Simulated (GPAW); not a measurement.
Records of electronic-structure calculations.

```xyz
3
Lattice="2.867 0.000 0.000 -1.433 2.483 0.000 0.000 0.000 15.966" Properties=species:S:1:pos:R:3 subject="STM contrast on 1T-CrO2 monolayer" method="GPAW, PAW setups; slab in vacuum (and 1 further level or step)" program="GPAW 26.7.0" settings_of_one_run="mode pw, cutoff 500 eV, PBE, k mesh (12, 12), fermi-dirac smearing, smearing width 0.05 eV, nbands 160, dipole on, probe 4.8 Å, height 3.5 Å, vac 7 Å, STM (-0.5, 0.5) V, collinear spin, starting moments 0 3 0 μB" cost="2 runs, 3.9 min in all on 1 thread of AMD EPYC 9B14 (Zen 4), shared host (the runs of this entry)" notes="The images are of Tersoff-Hamann type: an s-wave tip, no tip-sample forces, heights closer than in a microscope. One magnetic start was tried; another order may lie lower. The layer’s cell and atoms come from the relaxation; spin-orbit coupling and temperature are left out." work_function_upper_and_lower_face="7.194 and 7.202 eV" dipole_along_the_normal="3.9e-4 e Å" corrugation_at_minus_0p5_v="0.290 Å as printed, 0.15 Å or less without short-wave noise" corrugation_at_0p5_v="0.220 Å as printed, 0.092 Å or less without short-wave noise"
O     1.433    0.828    7.000
Cr    0.000    0.000    7.983
O     0.000    1.655    8.966
```

[Logs are printed without paths, hosts, clocks, repeated set-up lines and the standing remarks that a program may print on its own settings, such as how far it seeks lower states.]

[Hosts, paths, dates, database ids (printed as entryN), source tags and the programs' standing remarks are cut or masked in the printed files.]
